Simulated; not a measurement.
# The substitutional impurity K_Ga in GaN (F-43m) at charge 0

How does the lattice of GaN (F-43m) respond to K_Ga at charge 0, and which states lie at the filling edge? The model is a cell of 54 host atoms with 1 Ga taken out and 1 K put in.

Method: plane-wave PAW DFT, r2SCAN; relaxation of all atoms of a supercell; PAW set soft_1.

In doubt: warnings of the run leave room for a lower electronic state, so energies may not be the lowest and differences between runs may mislead.

## Step 1: Set-up

The cell holds 54 atoms: 26 Ga, 27 N and 1 K. Its edges and angles: a = 9.542 Å, b = 9.542 Å, c = 9.542 Å, α = 60.0°, β = 60.0°, γ = 60.0°. It derives from GaN (space group F-43m). Nearest the centre at fractional (0.333, 0.667, 0.667): K35 at 0.00 Å, N30 at 1.95 Å, N18 at 1.95 Å, N34 at 1.95 Å, N36 at 1.95 Å, Ga33 at 3.18 Å, Ga17 at 3.18 Å, Ga29 at 3.18 Å.

Structure file:

```xyz
54
Lattice="0.0000 6.7473 6.7473 6.7473 0.0000 6.7473 6.7473 6.7473 0.0000" Properties=species:S:1:pos:R:3 pbc="T T T"
Ga    0.0000    0.0000    0.0000
N     1.1245    1.1245    1.1245
Ga    2.2491    2.2491    0.0000
N     3.3736    3.3736    1.1245
Ga    4.4982    4.4982    0.0000
N     5.6227    5.6227    1.1245
Ga    2.2491    0.0000    2.2491
N     3.3736    1.1245    3.3736
Ga    4.4982    2.2491    2.2491
N     5.6227    3.3736    3.3736
Ga    6.7473    4.4982    2.2491
N     7.8718    5.6227    3.3736
Ga    4.4982    0.0000    4.4982
N     5.6227    1.1245    5.6227
Ga    6.7473    2.2491    4.4982
N     7.8718    3.3736    5.6227
Ga    8.9964    4.4982    4.4982
N    10.1209    5.6227    5.6227
Ga    0.0000    2.2491    2.2491
N     1.1245    3.3736    3.3736
Ga    2.2491    4.4982    2.2491
N     3.3736    5.6227    3.3736
Ga    4.4982    6.7473    2.2491
N     5.6227    7.8718    3.3736
Ga    2.2491    2.2491    4.4982
N     3.3736    3.3736    5.6227
Ga    4.4982    4.4982    4.4982
N     5.6227    5.6227    5.6227
Ga    6.7473    6.7473    4.4982
N     7.8718    7.8718    5.6227
Ga    4.4982    2.2491    6.7473
N     5.6227    3.3736    7.8718
Ga    6.7473    4.4982    6.7473
N     7.8718    5.6227    7.8718
K     8.9964    6.7473    6.7473
N    10.1209    7.8718    7.8718
Ga    0.0000    4.4982    4.4982
N     1.1245    5.6227    5.6227
Ga    2.2491    6.7473    4.4982
N     3.3736    7.8718    5.6227
Ga    4.4982    8.9964    4.4982
N     5.6227   10.1209    5.6227
Ga    2.2491    4.4982    6.7473
N     3.3736    5.6227    7.8718
Ga    4.4982    6.7473    6.7473
N     5.6227    7.8718    7.8718
Ga    6.7473    8.9964    6.7473
N     7.8718   10.1209    7.8718
Ga    4.4982    4.4982    8.9964
N     5.6227    5.6227   10.1209
Ga    6.7473    6.7473    8.9964
N     7.8718    7.8718   10.1209
Ga    8.9964    8.9964    8.9964
N    10.1209   10.1209   10.1209
```

The host's dielectric constants go in as inputs: 6.00 for the electrons alone, 10.56 with the ions, computed on the host (DFPT, PBEsol, on the r2SCAN cell), and a cell off the functional's own equilibrium shifts the ionic part.

The cell's shortest repeat is 9.5 Å.

## Step 2: Relaxing the atoms, r2SCAN

Random displacements of about 0.05 Å break the site symmetry at the start, so that the relaxation can reach a distorted minimum if there is one. Forces are taken on a 2×2×2 shifted mesh.

File q0.relax/input.yaml:

```yaml
crystal:
  lattice:
    - [0.0, 2.24909694, 2.24909694]
    - [2.24909694, 0.0, 2.24909694]
    - [2.24909694, 2.24909694, 0.0]
  atoms:
    - { symbol: Ga, position: [0.0, 0.0, 0.0] }
    - { symbol: "N", position: [0.25, 0.25, 0.25] }
  supercell: [3, 3, 3]
  defects: [{ substitution: { at: 34, symbol: K } }]
basis:
  ecutwfc: 500
  xc_grid: 2
hamiltonian:
  xc: r2scan
  pseudopotentials: { kind: paw, paw: { folder: soft_1 } }
kpoints:
  mp_grid: { grid: [2, 2, 2], shift: [0.5, 0.5, 0.5] }
scf:
  occupations: { method: fixed }
  max_iter: 80
output:
  forces: true
  charged_corrections:
    epsilon: 6.0
    static_epsilon: 10.56
    defect_position: [0.333333, 0.666667, 0.666667]
relax:
  f_tol: 0.02
  max_steps: 60
  random_displacement: { amplitude: 0.05, seed: 5860 }
checkpoint:
  write: "../q0.relax.run"
  compress: false
  write_wavefunctions: false
  write_every: 100000
```

The run is started by

```sh
> dft run input.yaml --threads 8 --pin off --max-ram 18841MiB --backend cpu --events-out ev --progress --plain --runs-dir out
```

Numbers of over 12 decimals in the logs are rounded to 6 here.

Output:

```text
[... repeated set-up lines and file paths are left out, and long positions are rounded to six places ...]
Engine: dft, aarch64-unknown-linux-gnu
Pseudopotentials: kind: paw
Pseudopotential: Ga, paw, valence charge 13, recommended cutoff 500 eV (meta_gga), soft_1/Ga.paw
Pseudopotential: N, paw, valence charge 5, recommended cutoff 500 eV (meta_gga), soft_1/N.paw
Pseudopotential: K, paw, valence charge 9, recommended cutoff 500 eV (meta_gga), soft_1/K.paw
Functional definition: r2SCAN
  parameter k0 = 0.174
  parameter k1 = 0.065
  parameter a1 = 4.9479
  exchange = r2scan_x(k0 = k0, k1 = k1, a1 = a1)
  correlation = r2scan_c
Crystal: 54 atoms, lattice volume = 614.353 Å³
Basis set: ecut = 500 eV, 15593 PW (Γ), exchange–correlation on 144×144×144 points (8 copies of the dense FFT grid, shifted against one another)
Bands: 295, of which v1, the nominal top of the filled ones, is band 241 counted from 1 (240 counted from 0)
Symmetry: 1 space group operations
k-points: 4 of 8 (time reversal used)
Non-local potential: Ga, projectors of the file, l = 0: 2, l = 1: 2, l = 2: 3, l = 3: 1
Non-local potential: N, projectors of the file, l = 0: 2, l = 1: 2, l = 2: 1
Non-local potential: K, projectors of the file, l = 0: 3, l = 1: 2, l = 2: 2
PAW form: soft (Blöchl's): semilocal exchange-correlation on the pseudo side does not see the compensation charge
PAW frozen core: Ga, regenerated for the run's functional (the file was generated under x = pbe(κ = 0.804, μ = 0.219515), c = pbe(β = 0.066725))
PAW frozen core: N, regenerated for the run's functional (the file was generated under x = pbe(κ = 0.804, μ = 0.219515), c = pbe(β = 0.066725))
PAW frozen core: K, regenerated for the run's functional (the file was generated under x = pbe(κ = 0.804, μ = 0.219515), c = pbe(β = 0.066725))
PAW one-centre angular grid: Ga, 590 points (default); XC on 160 Gauss nodes
PAW one-centre angular grid: N, 302 points (default); XC on 160 Gauss nodes
PAW one-centre angular grid: K, 302 points (default); XC on 160 Gauss nodes
Initial density: superposition of atomic densities (chi_scale 0.1, normalization cell, long waves kept (reshape's long-wave potential 0.07 eV rms))
Initial wavefunctions: pseudopotential atomic-orbital guess
Functional: x = r2scan, c = r2scan; τ floored in thin density (d = 2e-4 eV/Å³)
SCF iter   1: F=—  HF=-110515.955947 eV  |F-HF|=—  |Δ(HF+E_count)|=         —  Δρ=1.17e-1  dr2=8.67e1  dr2_τ=8.09e0  ethr=3.10e-3  ⟨swp⟩=4.8  Hψ=3346  notcnv=0  defer=206
preconditioner: auto → Resta (q_TF=auto, 2.620 Å⁻¹)  ε∞=4.4  [insulator: Δε(μ)=0.035 eV  Ē_g=17.778 eV  n_scr=168 (ndim 8)  ℏωp=32.9 eV  f_vac=0.000  ε∞_Penn≈4.4]
SCF iter   2: F=—  HF=-110500.174570 eV  |F-HF|=—  |Δ(HF+E_count)|=    1.58e1  Δρ=5.69e-2  dr2=1.34e1  dr2_τ=1.72e0  ethr=3.10e-3  ⟨swp⟩=3.2  Hψ=2278  notcnv=0  defer=208
SCF iter   3: F=—  HF=-110501.645658 eV  |F-HF|=—  |Δ(HF+E_count)|=    1.47e0  Δρ=4.05e-2  dr2=1.15e1  dr2_τ=9.66e-1  ethr=2.78e-3  ⟨swp⟩=2.0  Hψ=2256  notcnv=0  defer=208
SCF iter   4: F=—  HF=-110501.431935 eV  |F-HF|=—  |Δ(HF+E_count)|=   2.14e-1  Δρ=2.86e-2  dr2=6.35e0  dr2_τ=6.60e-1  ethr=2.38e-3  ⟨swp⟩=2.0  Hψ=1620  notcnv=0  defer=208
SCF iter   5: F=—  HF=-110500.751982 eV  |F-HF|=—  |Δ(HF+E_count)|=   6.80e-1  Δρ=1.81e-2  dr2=2.78e0  dr2_τ=9.89e-2  ethr=1.32e-3  ⟨swp⟩=2.0  Hψ=1322  notcnv=0  defer=208
SCF iter   6: F=—  HF=-110500.870930 eV  |F-HF|=—  |Δ(HF+E_count)|=   1.19e-1  Δρ=2.48e-2  dr2=5.49e0  dr2_τ=3.05e-1  ethr=5.76e-4  ⟨swp⟩=2.0  Hψ=1318  notcnv=0  defer=208
SCF iter   7: F=—  HF=-110500.705197 eV  |F-HF|=—  |Δ(HF+E_count)|=   1.66e-1  Δρ=1.89e-2  dr2=2.95e0  dr2_τ=1.14e-1  ethr=5.76e-4  ⟨swp⟩=2.0  Hψ=993  notcnv=0  defer=201
SCF iter   8: F=—  HF=-110500.634378 eV  |F-HF|=—  |Δ(HF+E_count)|=   7.08e-2  Δρ=1.34e-2  dr2=1.52e0  dr2_τ=6.80e-2  ethr=5.76e-4  ⟨swp⟩=2.0  Hψ=989  notcnv=0  defer=198
SCF iter   9: F=—  HF=-110500.661384 eV  |F-HF|=—  |Δ(HF+E_count)|=   2.70e-2  Δρ=1.15e-2  dr2=1.06e0  dr2_τ=4.91e-2  ethr=3.15e-4  ⟨swp⟩=2.0  Hψ=1069  notcnv=0  defer=198
SCF iter  10: F=—  HF=-110500.613483 eV  |F-HF|=—  |Δ(HF+E_count)|=   4.79e-2  Δρ=7.81e-3  dr2=4.90e-1  dr2_τ=9.77e-3  ethr=2.19e-4  ⟨swp⟩=2.0  Hψ=1140  notcnv=0  defer=198
SCF iter  11: F=—  HF=-110500.592281 eV  |F-HF|=—  |Δ(HF+E_count)|=   2.12e-2  Δρ=2.21e-3  dr2=3.52e-2  dr2_τ=2.90e-3  ethr=1.02e-4  ⟨swp⟩=2.0  Hψ=986  notcnv=0  defer=198
SCF iter  12: F=—  HF=-110500.591884 eV  |F-HF|=—  |Δ(HF+E_count)|=   3.97e-4  Δρ=4.89e-4  dr2=1.75e-3  dr2_τ=2.60e-4  ethr=7.30e-6  ⟨swp⟩=2.0  Hψ=1064  notcnv=0  defer=205
SCF iter  13: F=—  HF=-110500.591956 eV  |F-HF|=—  |Δ(HF+E_count)|=   7.17e-5  Δρ=1.11e-3  dr2=9.34e-3  dr2_τ=3.54e-4  ethr=3.62e-7  ⟨swp⟩=2.0  Hψ=1946  notcnv=0  defer=198
SCF iter  14: F=—  HF=-110500.591830 eV  |F-HF|=—  |Δ(HF+E_count)|=   1.26e-4  Δρ=5.01e-4  dr2=2.11e-3  dr2_τ=5.57e-5  ethr=3.62e-7  ⟨swp⟩=1.0  Hψ=982  notcnv=0  defer=198
SCF iter  15: F=—  HF=-110500.591893 eV  |F-HF|=—  |Δ(HF+E_count)|=   6.31e-5  Δρ=9.17e-4  dr2=6.96e-3  dr2_τ=3.33e-4  ethr=3.62e-7  ⟨swp⟩=1.5  Hψ=1034  notcnv=0  defer=198  recentre
SCF iter  16: F=—  HF=-110500.591807 eV  |F-HF|=—  |Δ(HF+E_count)|=   8.56e-5  Δρ=1.07e-4  dr2=9.07e-5  dr2_τ=1.92e-6  ethr=3.62e-7  ⟨swp⟩=1.0  Hψ=982  notcnv=0  defer=198
SCF iter  17: F=—  HF=-110500.591812 eV  |F-HF|=—  |Δ(HF+E_count)|=   5.06e-6  Δρ=1.99e-4  dr2=3.37e-4  dr2_τ=1.55e-5  ethr=1.88e-8  ⟨swp⟩=2.0  Hψ=986  notcnv=0  defer=198
SCF iter  18: F=—  HF=-110500.591808 eV  |F-HF|=—  |Δ(HF+E_count)|=   4.07e-6  Δρ=1.19e-4  dr2=1.09e-4  dr2_τ=4.53e-6  ethr=1.88e-8  ⟨swp⟩=1.8  Hψ=985  notcnv=0  defer=198
SCF iter  19: F=-110500.591805 eV  HF=-110500.591807 eV  |F-HF|=2.04e-6  |Δ(HF+E_count)|=   1.52e-6  Δρ=1.78e-5  dr2=2.49e-6  dr2_τ=1.56e-7  ethr=2.07e-9  ⟨swp⟩=2.0  Hψ=3142  notcnv=0
SCF 1 converged in 19 iterations: F = -110500.591805 eV  dr2 = 2.49e-6
  greatest PAW one-centre occupation: 0.994 electrons in one spin orbital (limit 2), on the Ga atom at site 52 (counted from 0), in its partial waves of l = 2
relax step   1: F+E_penalty+E_count = -110500.59180469 eV  Δ(F+E_penalty+E_count) = +0.000e0 eV  max|allowed force component| = 5.046e0 eV/Å  Δτ_max = 0.0000 Å  (19 SCF iters, dr2 threshold 1.00e-5 eV, accepted)
[... the SCF cycles and remarks between the steps are left out from here to the last step ...]
relax step   2: F+E_penalty+E_count = -110504.81724237 eV  Δ(F+E_penalty+E_count) = -4.225e0 eV  max|allowed force component| = 2.540e0 eV/Å  Δτ_max = 0.1949 Å  (14 SCF iters, dr2 threshold 1.00e-4 eV, accepted)
[...]
relax step   8: F+E_penalty+E_count = -110506.67856882 eV  Δ(F+E_penalty+E_count) = -2.356e-3 eV  max|allowed force component| = 1.621e-2 eV/Å  Δτ_max = 0.0252 Å  (19 SCF iters, accepted)
relax step   9: F+E_penalty+E_count = -110506.67869158 eV  Δ(F+E_penalty+E_count) = -1.228e-4 eV  max|allowed force component| = 1.810e-2 eV/Å  Δτ_max = 0.0243 Å  (26 SCF iters, accepted)
relax step  10: F+E_penalty+E_count = -110506.67890239 eV  Δ(F+E_penalty+E_count) = -2.108e-4 eV  max|allowed force component| = 4.264e-3 eV/Å  Δτ_max = 0.0105 Å  (19 SCF iters, accepted)
SCF iter   1: F=—  HF=-110506.678971 eV  |F-HF|=—  |Δ(HF+E_count)|=         —  Δρ=8.98e-4  dr2=8.20e-3  dr2_τ=5.96e-4  ethr=3.90e-6  ⟨swp⟩=2.0  Hψ=1348  notcnv=0  defer=208
SCF iter   2: F=—  HF=-110506.700723 eV  |F-HF|=—  |Δ(HF+E_count)|=   2.18e-2  Δρ=1.07e-2  dr2=1.20e0  dr2_τ=4.61e-2  ethr=1.70e-6  ⟨swp⟩=2.0  Hψ=2155  notcnv=0  defer=202  recentre
SCF iter   3: F=—  HF=-110506.679196 eV  |F-HF|=—  |Δ(HF+E_count)|=   2.15e-2  Δρ=1.69e-3  dr2=2.95e-2  dr2_τ=1.12e-3  ethr=1.70e-6  ⟨swp⟩=2.0  Hψ=1854  notcnv=0  defer=202
SCF iter   4: F=—  HF=-110506.679022 eV  |F-HF|=—  |Δ(HF+E_count)|=   1.74e-4  Δρ=7.93e-4  dr2=6.67e-3  dr2_τ=2.10e-4  ethr=1.70e-6  ⟨swp⟩=1.0  Hψ=982  notcnv=0  defer=198
SCF iter   5: F=—  HF=-110506.678987 eV  |F-HF|=—  |Δ(HF+E_count)|=   3.47e-5  Δρ=3.22e-4  dr2=1.08e-3  dr2_τ=3.41e-5  ethr=1.38e-6  ⟨swp⟩=1.0  Hψ=982  notcnv=0  defer=198
SCF iter   6: F=—  HF=-110506.679015 eV  |F-HF|=—  |Δ(HF+E_count)|=   2.81e-5  Δρ=8.33e-4  dr2=7.18e-3  dr2_τ=2.54e-4  ethr=2.23e-7  ⟨swp⟩=1.0  Hψ=982  notcnv=0  defer=198  recentre
SCF iter   7: F=—  HF=-110506.678971 eV  |F-HF|=—  |Δ(HF+E_count)|=   4.39e-5  Δρ=2.50e-4  dr2=6.48e-4  dr2_τ=2.05e-5  ethr=2.23e-7  ⟨swp⟩=1.0  Hψ=982  notcnv=0  defer=198
SCF iter   8: F=—  HF=-110506.678979 eV  |F-HF|=—  |Δ(HF+E_count)|=   7.34e-6  Δρ=2.78e-5  dr2=6.22e-6  dr2_τ=1.76e-7  ethr=1.34e-7  ⟨swp⟩=1.0  Hψ=982  notcnv=0  defer=198
SCF iter   9: F=—  HF=-110506.678925 eV  |F-HF|=—  |Δ(HF+E_count)|=   5.39e-5  Δρ=2.34e-4  dr2=5.73e-4  dr2_τ=1.93e-5  ethr=1.29e-9  ⟨swp⟩=2.0  Hψ=1094  notcnv=0  defer=198
SCF iter  10: F=—  HF=-110506.678921 eV  |F-HF|=—  |Δ(HF+E_count)|=   3.41e-6  Δρ=1.35e-5  dr2=1.78e-6  dr2_τ=6.34e-8  ethr=1.29e-9  ⟨swp⟩=2.0  Hψ=987  notcnv=0  defer=198
SCF iter  11: F=-110506.678921 eV  HF=-110506.678921 eV  |F-HF|=5.93e-8  |Δ(HF+E_count)|=   2.22e-8  Δρ=2.91e-6  dr2=7.61e-8  dr2_τ=3.16e-9  ethr=2.07e-11  ⟨swp⟩=2.0  Hψ=3142  notcnv=0
SCF 11 converged in 11 iterations: F = -110506.678921 eV  dr2 = 7.61e-8
relax step  11: F+E_penalty+E_count = -110506.67892123 eV  Δ(F+E_penalty+E_count) = -1.884e-5 eV  max|allowed force component| = 3.626e-3 eV/Å  Δτ_max = 0.0021 Å  (11 SCF iters, accepted)
NSCF: frozen V_eff on 4 k-points
the band table was solved once a step of the walk had ended and its energy, with any forces and stress, was formed, with the checks that follow a solve (4596 applications of the Hamiltonian). They found nothing against the state; [...]
iter 1 solved again at ethr=1.61e-11 eV; its pass at ethr=3.10e-3 eV (dr2=7.76e-8 eV) is discarded
SCF iter   1: F=—  HF=-110506.678921 eV  |F-HF|=—  |Δ(HF+E_count)|=         —  Δρ=2.91e-6  dr2=7.61e-8  dr2_τ=3.17e-9  ethr=1.61e-11  ⟨swp⟩=1.0  Hψ=3284  notcnv=0
SCF iter   2: F=—  HF=-110506.678922 eV  |F-HF|=—  |Δ(HF+E_count)|=   4.31e-7  Δρ=9.30e-5  dr2=9.00e-5  dr2_τ=3.16e-6  ethr=1.58e-11  ⟨swp⟩=3.0  Hψ=3028  notcnv=0  recentre
SCF iter   3: F=—  HF=-110506.678921 eV  |F-HF|=—  |Δ(HF+E_count)|=   4.28e-7  Δρ=6.68e-6  dr2=4.47e-7  dr2_τ=1.70e-8  ethr=1.58e-11  ⟨swp⟩=2.0  Hψ=1850  notcnv=0
SCF iter   4: F=—  HF=-110506.678921 eV  |F-HF|=—  |Δ(HF+E_count)|=  9.02e-10  Δρ=3.44e-6  dr2=1.17e-7  dr2_τ=6.50e-9  ethr=1.58e-11  ⟨swp⟩=1.0  Hψ=982  notcnv=0
SCF iter   5: F=—  HF=-110506.678921 eV  |F-HF|=—  |Δ(HF+E_count)|=   4.25e-9  Δρ=6.95e-6  dr2=5.04e-7  dr2_τ=2.47e-8  ethr=1.58e-11  ⟨swp⟩=1.0  Hψ=982  notcnv=0  recentre
SCF iter   6: F=-110506.678921 eV  HF=-110506.678921 eV  |F-HF|=3.52e-9  |Δ(HF+E_count)|=   3.78e-9  Δρ=7.11e-7  dr2=4.37e-9  dr2_τ=1.33e-10  ethr=1.58e-11  ⟨swp⟩=1.0  Hψ=2178  notcnv=0
SCF 12 converged in 6 iterations: F = -110506.678921 eV  dr2 = 4.37e-9
NSCF: frozen V_eff on 4 k-points
the band table was solved once a step of the walk had ended and its energy, with any forces and stress, was formed, with the checks that follow a solve (3498 applications of the Hamiltonian). They found nothing against the state; [...]
SCF converged after 6 iterations
Free energy (F): -110506.678921 eV
Harris-Foulkes:  -110506.678921 eV  (|F-HF|=3.52e-9)
Internal energy: -110506.678921 eV  (E = F + TS)
E sigma→0 (E₀):  -110506.678921 eV
Fermi energy:    9.910929 eV
--- Per-component energies (eV) ---
  E_band       = -424.217203
  E_kinetic    = 6655.294794
  E_local      = -37826.525686  (includes V_loc(G=0)·N_el)
  E_nonlocal   = -1327.504169
  E_hartree    = 23788.982405
  E_xc         = -3210.882270
  E_vxc        = -3918.811579  (∫ρ·V_xc dr)
  E_paw        = -56593.871466  (= ΣΔE_a)
  E_vpaw       = -11799.510933  (= ΣTr[D̂ρ^β])
  E_aug_tail   = 0.000485  (compensation charges beyond the density's cutoff)
  E_vtau       = 214.874668  (kinetic-family band-sum trace: ∫τ·v_τ [+ j·A + Jᵃ·Aᵃ] dr)
  E_ewald      = -41974.198880
  E_core_change = -17.974134  (= ΣΔE_core)
  E_smearing   = -0.000000  (= −TS)
  E_closure    = 0.000000  (closes the sum)
  Σ components = -110506.678921   (vs F -110506.678921, Δ=0.00e0)
--- Forces (eV/Å), atoms counted from 1 ---
  atom   1  Ga    -0.00058600    -0.00031019     0.00016615
  atom   2  N     -0.00039454     0.00062598     0.00027533
  [... 14 atoms left out ...]
  atom  17  Ga     0.00018061    -0.00082277     0.00021416
  atom  18  N     -0.00031522    -0.00058127     0.00146864
  [... 6 atoms left out ...]
  atom  25  Ga     0.00005583    -0.00135636     0.00156544
  [... 3 atoms left out ...]
  atom  29  Ga    -0.00123849    -0.00066180    -0.00024235
  atom  30  N      0.00227394     0.00088830    -0.00062891
  [... 2 atoms left out ...]
  atom  33  Ga    -0.00039796    -0.00028419    -0.00050868
  atom  34  N      0.00191921    -0.00030562     0.00201033
  atom  35  K     -0.00368227    -0.00091604    -0.00121134
  atom  36  N     -0.00279464    -0.00241521     0.00044344
  [... 10 atoms left out ...]
  atom  47  Ga    -0.00089965    -0.00014904     0.00098854
  [... 7 atoms left out ...]
  max |Σ_I F_I| component: 4.15e-3 eV/Å
--- Band table (eV) ---
  k-point 0: bands = ["-19.5408", "-7.2999", "-6.8424", "-6.6560", [... 287 left out ...] "18.7148", "18.8629", "18.8657", "18.8927"]
  k-point 1: bands = ["-19.5408", "-7.1336", "-6.9661", "-6.8075", [... 287 left out ...] "18.6230", "18.6458", "18.6840", "18.7522"]
  [... further k-points left out ...]
--- Relaxed structure (11 steps of the walk, 10 accepted, 0 SCFs on fresh bases) ---
  F+E_penalty+E_count = -110506.67892123 eV   max|allowed force component| = 3.626e-3 eV/Å
  atoms:
    - { symbol: Ga, position: [0.000257, -0.000490, 0.000507] }
    - { symbol: N, position: [0.083845, 0.083339, 0.083388] }
    [... 14 atoms left out ...]
    - { symbol: Ga, position: [-0.002691, 0.666802, 0.666831] }
    - { symbol: N, position: [0.037731, 0.765950, 0.764668] }
    [... 6 atoms left out ...]
    - { symbol: Ga, position: [0.332904, 0.331459, 0.003994] }
    [... 3 atoms left out ...]
    - { symbol: Ga, position: [0.334034, 0.329835, 0.668387] }
    - { symbol: N, position: [0.432906, 0.370218, 0.767586] }
    [... 2 atoms left out ...]
    - { symbol: Ga, position: [0.331954, 0.666395, 0.328639] }
    - { symbol: N, position: [0.433481, 0.769984, 0.359451] }
    - { symbol: K, position: [0.338753, 0.670795, 0.656160] }
    - { symbol: N, position: [0.432825, 0.763535, 0.769066] }
    [... 10 atoms left out ...]
    - { symbol: Ga, position: [0.670376, 0.330074, 0.667636] }
    [... 7 atoms left out ...]
```

It took 7.7 min on 8 threads of Arm Neoverse V2, shared host; peak memory 4.8 GiB; 60 min of CPU time.

Relaxation path:

```tsv
step	energy less that of the first step (eV)	largest force component (eV/Å)
1	0.0000	5.0459
2	-4.2254	2.5396
3	-5.9635	0.5295
4	-6.0357	0.5026
5	-6.0843	0.1137
6	-6.0844	0.0531
7	-6.0829	0.1180
8	-6.0868	0.0162
9	-6.0869	0.0181
10	-6.0871	0.0043
11	-6.0871	0.0036
```

Relaxation step 7 was tried and not accepted.

The atoms that moved most (Å, from the sites as typed, ahead of the random displacement, the mean shift of all atoms taken out):

```tsv
atom	dx	dy	dz	length
N34	-0.252	-0.274	0.246	0.446
N36	0.219	0.236	0.198	0.378
N30	-0.196	0.227	-0.206	0.364
N18	0.205	-0.210	-0.203	0.357
K35	-0.044	-0.036	0.062	0.084
Ga33	-0.035	-0.043	-0.014	0.056
Ga21	0.009	-0.042	0.034	0.055
Ga51	-0.036	-0.010	0.033	0.050
```

The largest force component ends at 0.0036 eV/Å, within the tolerance of 0.02 eV/Å. The energy fell by 6.09 eV, counted from the randomly displaced start.

Neighbours of K35 at the end:

```tsv
atom	distance (Å)
N34	2.312
N36	2.338
N30	2.344
N18	2.346
Ga51	3.154
Ga21	3.166
Ga33	3.180
Ga53	3.196
Ga23	3.199
Ga47	3.209
Ga5	3.217
Ga29	3.219
Ga17	3.227
```

## Step 3: Outcome

```yaml
charge: 0
total_moment: none, the run has no spin polarisation
energy_over_the_lowest_state_of_this_charge_uncorrected: 0.55 eV
energy_gained_in_the_first_finished_relaxation_of_this_state_as_set_up: 6.09 eV, from the randomly displaced start
largest_displacement_from_the_ideal_sites: 0.45 Å
neighbours_of_k35: N 2.31, N 2.34, N 2.34, N 2.35, Ga 3.15, Ga 3.17, Ga 3.18, Ga 3.20, Ga 3.20, Ga 3.21, Ga 3.22, Ga 3.22 Å
move_of_k35_off_its_site: 0.08 Å
```

What this shows: At charge 0 the cell relaxes by 6.09 eV from its start (a figure that depends in part on that start) in its first finished relaxation; after the last one (r2SCAN) atoms stand up to 0.45 Å from the ideal sites. Another run of this charge, with another spin or start, lies 0.55 eV lower under r2SCAN at a 2×2×2 shifted mesh, so this is not the ground state. The energy fell by 6.087 eV from the randomly displaced start; against the sites as typed, N34 ends farthest off, by 0.45 Å, once the mean shift is taken out. The character of the states at the filling edge was not obtained, because no run with that analysis finished for this charge. Keep in mind: r2SCAN makes the gap too small and tends to spread out bound carriers.

[Logs are printed without paths, hosts, clocks, repeated set-up lines and the standing remarks that a program may print on its own settings, such as how far it seeks lower states.]

[Hosts, paths, dates, database ids (printed as entryN), source tags and the programs' standing remarks are cut or masked in the printed files.]

[A defect's name tells the site on which it was built; relaxed atoms can leave that site.]

[For some hosts the program warned that the k-mesh of the response run may be too coarse for force constants and the static dielectric constant; such warnings are not shown here.]
